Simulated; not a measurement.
**Simulated STM of Nb(100)-(3x1)-Pb, hollow site**

What would an STM show on Nb(100)-(3x1)-Pb, hollow site at several biases?

Calculated with an electronic-structure code; plane-wave DFT, PBE, built-in PAW, in the first sound run; inputs show where later runs differ.

**1. The starting structure**

The cell holds 16 atoms: 15 Nb and 1 Pb. Its edges and angles: a = 9.900 Å, b = 3.300 Å, c = 25.733 Å, α = 90.0°, β = 90.0°, γ = 90.0°. Vacuum lies along c.

**2. Relaxing the slab**

The structure is relaxed first, because levels and dipoles at a surface follow the positions of the outer atoms.

input.yaml

```yaml
crystal:
  lattice:
    - [9.9, 0.0, 0.0]
    - [0.0, 3.3, 0.0]
    - [0.0, 0.0, 25.732932254]
  atoms:
    - { symbol: Nb, position: [0.0, 0.0, 0.3303160291] }
    - { symbol: Nb, position: [0.33333333, 0.0, 0.3303160291] }
    - { symbol: Nb, position: [0.66666667, 0.0, 0.3303160291] }
    - { symbol: Nb, position: [0.16666667, 0.5, 0.3944361995] }
    - { symbol: Nb, position: [0.5, 0.5, 0.3944361995] }
    - { symbol: Nb, position: [0.83333333, 0.5, 0.3944361995] }
    - { symbol: Nb, position: [0.0, 0.0, 0.4585563699] }
    - { symbol: Nb, position: [0.33333333, 0.0, 0.4585563699] }
    - { symbol: Nb, position: [0.66666667, 0.0, 0.4585563699] }
    - { symbol: Nb, position: [0.16666667, 0.5, 0.5226765402] }
    - { symbol: Nb, position: [0.5, 0.5, 0.5226765402] }
    - { symbol: Nb, position: [0.83333333, 0.5, 0.5226765402] }
    - { symbol: Nb, position: [0.0, 0.0, 0.5867967106] }
    - { symbol: Nb, position: [0.33333333, 0.0, 0.5867967106] }
    - { symbol: Nb, position: [0.66666667, 0.0, 0.5867967106] }
    - { symbol: Pb, position: [0.1666666667, 0.5, 0.6696839709] }
kpoints:
  mp_grid: { grid: [3, 8, 1] }
hamiltonian:
  xc: pbe
scf:
  occupations: { method: fermi_dirac, width: 0.1 }
  convergence: { dr2_threshold: 1.0e-08 }
efield:
  axis: 3
  dipole_correction: true
  ramp_position: 0.97
  ramp_width: 0.06
relax:
  f_tol: 0.015
  max_steps: 90
  constraints: [{ sites: [0, 1, 2, 3, 4, 5] }]
output:
  write_potential: true
  write_density: true
  volumetric_format: npy
```

Started as:

```
> dft run input.yaml --threads 4 --pin off --max-ram 6144MiB --backend cpu --events-out ev --progress --plain --runs-dir out
```

Numbers of over 12 decimals in the logs are rounded to 6 here.

The program printed:

```text
Engine: dft, x86_64-unknown-linux-gnu
Pseudopotentials: kind: paw
Pseudopotential: Nb, paw, valence charge 13, recommended cutoff 420 eV (normal), Nb.paw
Pseudopotential: Pb, paw, valence charge 14, recommended cutoff 420 eV (normal), Pb.paw
Functional definition: PBE
  parameter kappa = 0.804
  parameter beta = 0.066725
  exchange = pbe_x(kappa = kappa, mu = beta*pi^2/3)
  correlation = pbe_c(beta = beta)
Crystal: 16 atoms, lattice volume = 840.695 Å³
Basis set: ecut = 420 eV, 16517 PW (Γ), exchange–correlation on 144×48×360 points (8 copies of the dense FFT grid, shifted against one another)
Bands: 126, of which v1, the nominal top of the filled ones, is band 105 counted from 1 (104 counted from 0)
Symmetry: 4 space group operations
Space group: Pmm2 (ITA 25), of the structure as read, at distance tolerance 9.4e-5 Å
k-points: 10 of 24
Non-local potential: Nb, projectors of the file, l = 0: 3, l = 1: 2, l = 2: 2, l = 3: 1
Non-local potential: Pb, projectors of the file, l = 0: 2, l = 1: 2, l = 2: 2, l = 3: 2
PAW form: soft (Blöchl's): semilocal exchange-correlation on the pseudo side does not see the compensation charge
PAW one-centre angular grid: Nb, 590 points (default); XC on 64 Gauss nodes
PAW one-centre angular grid: Pb, 590 points (default); XC on 64 Gauss nodes
Initial density: superposition of atomic densities (neutral atoms: chi_scale 0, normalization atom), corrected by the library's trained network
Initial wavefunctions: pseudopotential atomic-orbital guess
Functional: x = pbe(κ = 0.804, μ = 0.219515), c = pbe(β = 0.066725)
SCF iter   1: F=—  HF=-80181.918285 eV  |F-HF|=—  |Δ(HF+E_count)|=         —  Δρ=8.01e-3  dr2=9.97e0  ethr=1.77e-3  p=-0.046 e·Å  D=-9.96e-3 V/Å  ΔV_dip=0.26 eV  dr2_dipole=2.04e0  V_vac-E_F(+/−)=4.30/4.04 eV  ⟨swp⟩=10.8  Hψ=6337  notcnv=0
efield: sawtooth ramp at fractional position 0.9700 (set: `efield.ramp_position`, or a place that a band, a saddle search or an elastic batch's reference lends), width 0.0600; the density the first Hamiltonian is built on has a dipole p = -0.046 e·Å; the dipole correction subtracts the counter field D = -9.96e-3 V/Å, which shifts the + side's vacuum level by +0.26 eV against the − side's; the planar-averaged density in the ramp window peaks in size at 3.3e-5 e/Å³
preconditioner: auto → LDOS  [metal: Δε(μ)=0.020 eV  Ē_g=4.738 eV  σ=0.100 eV  W_gap=0.05  n_scr=144 (ndim 8)  ℏωp=12.1 eV  f_vac=0.558  D(μ)=21.15/eV (n_scr^D=128)  β→1.0]
SCF iter   2: F=—  HF=-80181.703696 eV  |F-HF|=—  |Δ(HF+E_count)|=   2.15e-1  Δρ=3.94e-3  dr2=1.37e0  ethr=1.77e-3  p=-0.087 e·Å  D=-1.87e-2 V/Å  ΔV_dip=0.48 eV  dr2_dipole=1.88e-1  V_vac-E_F(+/−)=4.07/3.59 eV  ⟨swp⟩=2.9  Hψ=1598  notcnv=0
SCF iter   3: F=—  HF=-80181.666519 eV  |F-HF|=—  |Δ(HF+E_count)|=   3.72e-2  Δρ=6.70e-4  dr2=3.78e-2  ethr=6.53e-4  p=-0.063 e·Å  D=-1.36e-2 V/Å  ΔV_dip=0.35 eV  dr2_dipole=8.28e-3  V_vac-E_F(+/−)=4.06/3.71 eV  ⟨swp⟩=2.0  Hψ=1399  notcnv=0
SCF iter   4: F=—  HF=-80181.668629 eV  |F-HF|=—  |Δ(HF+E_count)|=   2.11e-3  Δρ=2.39e-4  dr2=1.17e-3  ethr=1.81e-5  p=-0.062 e·Å  D=-1.34e-2 V/Å  ΔV_dip=0.34 eV  dr2_dipole=1.43e-4  V_vac-E_F(+/−)=4.04/3.70 eV  ⟨swp⟩=1.9  Hψ=1437  notcnv=0
SCF iter   5: F=—  HF=-80181.668665 eV  |F-HF|=—  |Δ(HF+E_count)|=   3.62e-5  Δρ=7.11e-5  dr2=1.80e-4  ethr=5.60e-7  p=-0.061 e·Å  D=-1.30e-2 V/Å  ΔV_dip=0.34 eV  dr2_dipole=3.85e-5  V_vac-E_F(+/−)=4.04/3.70 eV  ⟨swp⟩=2.9  Hψ=1844  notcnv=0
SCF iter   6: F=—  HF=-80181.668687 eV  |F-HF|=—  |Δ(HF+E_count)|=   2.15e-5  Δρ=4.29e-5  dr2=7.87e-5  ethr=8.63e-8  p=-0.060 e·Å  D=-1.28e-2 V/Å  ΔV_dip=0.33 eV  dr2_dipole=2.38e-5  V_vac-E_F(+/−)=4.04/3.71 eV  ⟨swp⟩=2.0  Hψ=1581  notcnv=0
SCF iter   7: F=—  HF=-80181.668652 eV  |F-HF|=—  |Δ(HF+E_count)|=   3.49e-5  Δρ=1.15e-5  dr2=5.80e-6  ethr=3.76e-8  p=-0.059 e·Å  D=-1.26e-2 V/Å  ΔV_dip=0.32 eV  dr2_dipole=8.79e-8  V_vac-E_F(+/−)=4.04/3.72 eV  ⟨swp⟩=2.0  Hψ=1472  notcnv=0
SCF iter   8: F=—  HF=-80181.668979 eV  |F-HF|=—  |Δ(HF+E_count)|=   3.27e-4  Δρ=4.41e-6  dr2=5.72e-7  ethr=2.78e-9  p=-0.058 e·Å  D=-1.25e-2 V/Å  ΔV_dip=0.32 eV  dr2_dipole=3.16e-10  V_vac-E_F(+/−)=4.04/3.72 eV  ⟨swp⟩=2.2  Hψ=1744  notcnv=0
SCF iter   9: F=—  HF=-80181.668979 eV  |F-HF|=—  |Δ(HF+E_count)|=   8.93e-8  Δρ=1.63e-6  dr2=4.39e-8  ethr=2.74e-10  p=-0.058 e·Å  D=-1.25e-2 V/Å  ΔV_dip=0.32 eV  dr2_dipole=1.03e-9  V_vac-E_F(+/−)=4.04/3.72 eV  ⟨swp⟩=2.3  Hψ=1750  notcnv=0
SCF iter  10: F=-80181.668979 eV  HF=-80181.668979 eV  |F-HF|=3.48e-9  |Δ(HF+E_count)|=   3.92e-8  Δρ=5.21e-7  dr2=4.90e-9  ethr=4.78e-12  p=-0.058 e·Å  D=-1.25e-2 V/Å  ΔV_dip=0.32 eV  dr2_dipole=3.36e-10  V_vac-E_F(+/−)=4.04/3.72 eV  ⟨swp⟩=10.9  Hψ=9263  notcnv=0
SCF 1 converged in 10 iterations: F = -80181.668979 eV  dr2 = 4.90e-9
  greatest PAW one-centre occupation: 0.998 electrons in one spin orbital (limit 2), on the Nb atom at site 5 (counted from 0), in its partial waves of l = 0
relax step   1: F+E_penalty+E_count = -80181.66897919 eV  Δ(F+E_penalty+E_count) = +0.000e0 eV  max|allowed force component| = 1.220e0 eV/Å  Δτ_max = 0.0000 Å  (10 SCF iters, accepted)
Initial density: handed on by an earlier stage of this run
Initial wavefunctions: those handed on with the density
SCF iter   1: F=—  HF=-80182.516176 eV  |F-HF|=—  |Δ(HF+E_count)|=         —  Δρ=1.34e-2  dr2=1.53e1  ethr=3.10e-3  p=-0.058 e·Å  D=-1.25e-2 V/Å  ΔV_dip=0.32 eV  dr2_dipole=3.37e0  V_vac-E_F(+/−)=4.11/3.79 eV  ⟨swp⟩=6.5  Hψ=3555  notcnv=0
efield: sawtooth ramp at fractional position 0.9700 (set: `efield.ramp_position`, or a place that a band, a saddle search or an elastic batch's reference lends), width 0.0600; the density the first Hamiltonian is built on has a dipole p = -0.058 e·Å; the dipole correction subtracts the counter field D = -1.25e-2 V/Å, which shifts the + side's vacuum level by +0.32 eV against the − side's; the planar-averaged density in the ramp window peaks in size at 9.5e-7 e/Å³
preconditioner: auto → LDOS  [metal: Δε(μ)=0.023 eV  Ē_g=4.757 eV  σ=0.100 eV  W_gap=0.06  n_scr=144 (ndim 8)  ℏωp=12.1 eV  f_vac=0.562  D(μ)=20.27/eV (n_scr^D=124)  β→1.0]
SCF iter   2: F=—  HF=-80182.076108 eV  |F-HF|=—  |Δ(HF+E_count)|=   4.40e-1  Δρ=4.40e-3  dr2=6.44e-1  ethr=3.10e-3  p=-0.066 e·Å  D=-1.42e-2 V/Å  ΔV_dip=0.37 eV  dr2_dipole=2.88e-2  V_vac-E_F(+/−)=4.12/3.75 eV  ⟨swp⟩=2.3  Hψ=1628  notcnv=0
SCF iter   3: F=—  HF=-80182.053323 eV  |F-HF|=—  |Δ(HF+E_count)|=   2.28e-2  Δρ=2.02e-3  dr2=1.35e-1  ethr=3.08e-4  p=-0.067 e·Å  D=-1.44e-2 V/Å  ΔV_dip=0.37 eV  dr2_dipole=5.48e-3  V_vac-E_F(+/−)=4.11/3.74 eV  ⟨swp⟩=2.1  Hψ=1859  notcnv=0
[...]
relax step   4: F+E_penalty+E_count = -80182.20003140 eV  Δ(F+E_penalty+E_count) = -9.707e-3 eV  max|allowed force component| = 1.370e-1 eV/Å  Δτ_max = 0.0695 Å  (9 SCF iters, accepted)
[...]
relax step   5: F+E_penalty+E_count = -80182.20481489 eV  Δ(F+E_penalty+E_count) = -4.783e-3 eV  max|allowed force component| = 7.653e-2 eV/Å  Δτ_max = 0.0318 Å  (8 SCF iters, accepted)
[...]
relax step   6: F+E_penalty+E_count = -80182.20557556 eV  Δ(F+E_penalty+E_count) = -7.607e-4 eV  max|allowed force component| = 1.892e-2 eV/Å  Δτ_max = 0.0092 Å  (7 SCF iters, accepted)
SCF iter   1: F=—  HF=-80182.205571 eV  |F-HF|=—  |Δ(HF+E_count)|=         —  Δρ=2.75e-4  dr2=1.58e-3  ethr=7.29e-6  p=-0.074 e·Å  D=-1.59e-2 V/Å  ΔV_dip=0.41 eV  dr2_dipole=9.84e-6  V_vac-E_F(+/−)=4.14/3.73 eV  ⟨swp⟩=2.0  Hψ=1942  notcnv=0
efield: sawtooth ramp at fractional position 0.9700 (set: `efield.ramp_position`, or a place that a band, a saddle search or an elastic batch's reference lends), width 0.0600; the density the first Hamiltonian is built on has a dipole p = -0.074 e·Å; the dipole correction subtracts the counter field D = -1.59e-2 V/Å, which shifts the + side's vacuum level by +0.41 eV against the − side's; the planar-averaged density in the ramp window peaks in size at 1.2e-6 e/Å³
preconditioner: auto → LDOS  [metal: Δε(μ)=0.025 eV  Ē_g=4.774 eV  σ=0.100 eV  W_gap=0.06  n_scr=144 (ndim 8)  ℏωp=12.1 eV  f_vac=0.565  D(μ)=21.48/eV (n_scr^D=144)  β→1.0]
SCF iter   2: F=—  HF=-80182.205423 eV  |F-HF|=—  |Δ(HF+E_count)|=   1.48e-4  Δρ=7.25e-5  dr2=6.70e-5  ethr=7.58e-7  p=-0.074 e·Å  D=-1.60e-2 V/Å  ΔV_dip=0.41 eV  dr2_dipole=1.65e-7  V_vac-E_F(+/−)=4.15/3.73 eV  ⟨swp⟩=2.0  Hψ=1648  notcnv=0
SCF iter   3: F=—  HF=-80182.205408 eV  |F-HF|=—  |Δ(HF+E_count)|=   1.45e-5  Δρ=2.96e-5  dr2=1.64e-5  ethr=3.21e-8  p=-0.074 e·Å  D=-1.60e-2 V/Å  ΔV_dip=0.41 eV  dr2_dipole=7.62e-8  V_vac-E_F(+/−)=4.15/3.73 eV  ⟨swp⟩=3.0  Hψ=2413  notcnv=0
SCF iter   4: F=—  HF=-80182.205732 eV  |F-HF|=—  |Δ(HF+E_count)|=   3.23e-4  Δρ=7.29e-6  dr2=9.66e-7  ethr=7.87e-9  p=-0.075 e·Å  D=-1.60e-2 V/Å  ΔV_dip=0.41 eV  dr2_dipole=2.46e-14  V_vac-E_F(+/−)=4.15/3.73 eV  ⟨swp⟩=2.2  Hψ=1906  notcnv=0
SCF iter   5: F=—  HF=-80182.205732 eV  |F-HF|=—  |Δ(HF+E_count)|=   1.07e-7  Δρ=2.34e-6  dr2=1.31e-7  ethr=4.62e-10  p=-0.075 e·Å  D=-1.60e-2 V/Å  ΔV_dip=0.41 eV  dr2_dipole=1.33e-9  V_vac-E_F(+/−)=4.15/3.73 eV  ⟨swp⟩=2.1  Hψ=2073  notcnv=0
SCF iter   6: F=-80182.205732 eV  HF=-80182.205732 eV  |F-HF|=7.71e-9  |Δ(HF+E_count)|=   4.17e-8  Δρ=6.57e-7  dr2=8.60e-9  ethr=4.78e-12  p=-0.075 e·Å  D=-1.60e-2 V/Å  ΔV_dip=0.41 eV  dr2_dipole=1.63e-10  V_vac-E_F(+/−)=4.15/3.73 eV  ⟨swp⟩=8.7  Hψ=9743  notcnv=0
SCF 7 converged in 6 iterations: F = -80182.205732 eV  dr2 = 8.60e-9
  greatest PAW one-centre occupation: 0.998 electrons in one spin orbital (limit 2), on the Nb atom at site 4 (counted from 0), in its partial waves of l = 0
relax step   7: F+E_penalty+E_count = -80182.20573199 eV  Δ(F+E_penalty+E_count) = -1.564e-4 eV  max|allowed force component| = 1.225e-2 eV/Å  Δτ_max = 0.0046 Å  (6 SCF iters, accepted)
NSCF: frozen V_eff on 10 k-points
the band table was solved once a step of the walk had ended and its energy, with any forces and stress, was formed, with the checks that follow a solve (5527 applications of the Hamiltonian). They found nothing against the state; the energy, forces and stress were not computed again (output.eigenvalues in the input reference)
WARN: The output density's exchange-correlation potential varies sharply where the density is thin. Do not read a vacuum level from v_tot or v_xc, or from such a field of the output density. On a cell that repeats whose density bears no net charge and no dipole along the vacuum's axis use v_es (v_loc + v_h of the components); under efield.dipole_correction with no amplitude use v_es + v_field, which holds any externa [...]
SCF converged after 6 iterations
Free energy (F): -80182.205732 eV
Harris-Foulkes:  -80182.205732 eV  (|F-HF|=7.71e-9)
Internal energy: -80181.505989 eV  (E = F + TS)
E sigma→0 (E₀):  -80181.855861 eV
Entropy (-TS):   -0.699743 eV (-43.734 meV/atom)
Fermi energy:    3.725308 eV
Dipole field:    D = -0.016057 V/Å  (p = -0.074600 e·Å, saw-weighted, corrected)
Work function:   Φ+ = 4.1476 eV   Φ− = 3.7345 eV
Levels:          The Fermi level and band energies are counted from a zero that moves with the ramp; work functions are not
--- Per-component energies (eV) ---
  E_band       = -3926.482019
  E_kinetic    = 6192.226032
  E_local      = -233105.600054  (includes V_loc(G=0)·N_el)
  E_nonlocal   = 2154.612791
  E_hartree    = 113049.441070
  E_xc         = -2840.817629
  E_vxc        = -3309.175252  (∫ρ·V_xc dr)
  E_paw        = -56510.276363  (= ΣΔE_a)
  E_vpaw       = -1954.950022  (= ΣTr[D̂ρ^β])
  E_aug_tail   = 0.000152  (compensation charges beyond the density's cutoff)
  E_efield     = 0.000599  (sawtooth field / dipole correction)
  E_vefield    = -2.484985  (∫n·V_field dr)
  E_ewald      = 90878.907413
  E_smearing   = -0.699743  (= −TS)
  E_closure    = 0.000000  (closes the sum)
  Σ components = -80182.205732   (vs F -80182.205732, Δ=0.00e0)
--- Forces (eV/Å), atoms counted from 1 ---
  atom   1  Nb    -0.07145539     0.00000000     1.20604438
  atom   2  Nb     0.07145539    -0.00000000     1.20604438
  atom   3  Nb    -0.00000000    -0.00000000     1.09271708
  atom   4  Nb     0.00000000    -0.00000000    -1.06462939
  atom   5  Nb    -0.13100038    -0.00000000    -1.21965920
  atom   6  Nb     0.13100038     0.00000000    -1.21965920
  atom   7  Nb     0.00073017     0.00000000     0.00478842
  atom   8  Nb    -0.00073017    -0.00000000     0.00478842
  atom   9  Nb     0.00000000    -0.00000000    -0.00168289
  atom  10  Nb     0.00000000     0.00000000    -0.01224983
  atom  11  Nb     0.00410408    -0.00000000    -0.00169162
  atom  12  Nb    -0.00410408     0.00000000    -0.00169162
  atom  13  Nb     0.00118409     0.00000000     0.00068115
  atom  14  Nb    -0.00118409    -0.00000000     0.00068115
  atom  15  Nb     0.00000000    -0.00000000    -0.00080416
  atom  16  Pb    -0.00000000    -0.00000000     0.00634164
  max |Σ_I F_I| component: 1.87e-5 eV/Å
--- Band table (eV; the first three rows and the last of 10) ---
  k-point 0: bands = [... 101 lower, 3.8202, 3.8975, 3.9139, 3.9231, 4.0021, 4.1074, 4.1078, 4.1273, ... 17 higher]
  k-point 1: bands = [... 101 lower, 3.5517, 3.6036, 3.7607, 3.8095, 3.8353, 3.8575, 3.8740, 3.9398, ... 17 higher]
  k-point 2: bands = [... 101 lower, 3.0883, 3.1905, 3.3992, 3.5530, 3.7549, 3.8313, 3.8879, 4.0426, ... 17 higher]
  k-point 9: bands = [... 101 lower, 3.5060, 3.6269, 3.8291, 3.9773, 3.9999, 4.0658, 4.1824, 4.2420, ... 17 higher]
--- Relaxed structure (7 steps of the walk, 7 accepted, 0 SCFs on fresh bases) ---
  F+E_penalty+E_count = -80182.20573199 eV   max|allowed force component| = 1.225e-2 eV/Å
  atoms:
    - { symbol: Nb, position: [1.666666665789407e-9, 0.0, 0.3303160291] }
    - { symbol: Nb, position: [0.333333, 0.0, 0.3303160291] }
    - { symbol: Nb, position: [0.666667, 0.0, 0.3303160291] }
    - { symbol: Nb, position: [0.166667, 0.500000, 0.394436] }
    - { symbol: Nb, position: [0.500000, 0.500000, 0.394436] }
    - { symbol: Nb, position: [0.833333, 0.500000, 0.394436] }
    - { symbol: Nb, position: [0.00233268, 0, 0.459114] }
    - { symbol: Nb, position: [0.331001, 0, 0.459114] }
    - { symbol: Nb, position: [0.666667, 0, 0.458001] }
    - { symbol: Nb, position: [0.166667, 0.500000, 0.527201] }
    - { symbol: Nb, position: [0.502249, 0.500000, 0.522506] }
    - { symbol: Nb, position: [0.831085, 0.500000, 0.522506] }
    - { symbol: Nb, position: [-0.019276, 0, 0.583710] }
    - { symbol: Nb, position: [0.352610, 0, 0.583710] }
    - { symbol: Nb, position: [0.666667, 0, 0.581873] }
    - { symbol: Pb, position: [0.166667, 0.500000, 0.653362] }
```

The job ended after 2.6 min (4 threads of AMD EPYC 7B13 (Zen 3), shared host; peak memory 2.5 GiB).

Step by step:

```
step  energy less that of the first step (eV)  largest force component (eV/Å)
   1                                   0.0000                          1.2200
   2                                  -0.3729                          0.8417
   3                                  -0.5213                          0.2552
   4                                  -0.5311                          0.1370
   5                                  -0.5358                          0.0765
   6                                  -0.5366                          0.0189
   7                                  -0.5368                          0.0123
```

Forces are held to the 4 operations that the run works with; a distortion that breaks them can't arise in this run.

The atoms that moved most (Å):

```
atom      dx     dy      dz  length
Pb16   0.000  0.000  -0.420   0.420
Nb14   0.191  0.000  -0.079   0.207
Nb13  -0.191  0.000  -0.079   0.207
Nb15   0.000  0.000  -0.127   0.127
Nb10   0.000  0.000   0.116   0.116
 Nb7   0.023  0.000   0.014   0.027
 Nb8  -0.023  0.000   0.014   0.027
Nb11   0.022  0.000  -0.004   0.023
```

This step gave:

| Property | Result |
| --- | --- |
| energy at zero smearing | -80181.8559 eV |
| work function, upper face | 4.148 eV |
| work function, lower face | 3.734 eV |
| dipole along the normal | -0.07460 e·Å |
| step between the vacuum levels | 0.4132 eV |

The relaxation took 7 steps and lowered the energy by 0.54 eV; the largest force on the free atoms ends at 0.012 eV/Å.

The work function of the upper face is 4.15 eV.

(Continued in part 2 of 3.)

[Logs are printed without paths, hosts, clocks, repeated set-up lines and the standing remarks that a program may print on its own settings, such as how far it seeks lower states.]

[Hosts, paths, dates, database ids (printed as entryN), source tags and the programs' standing remarks are cut or masked in the printed files.]
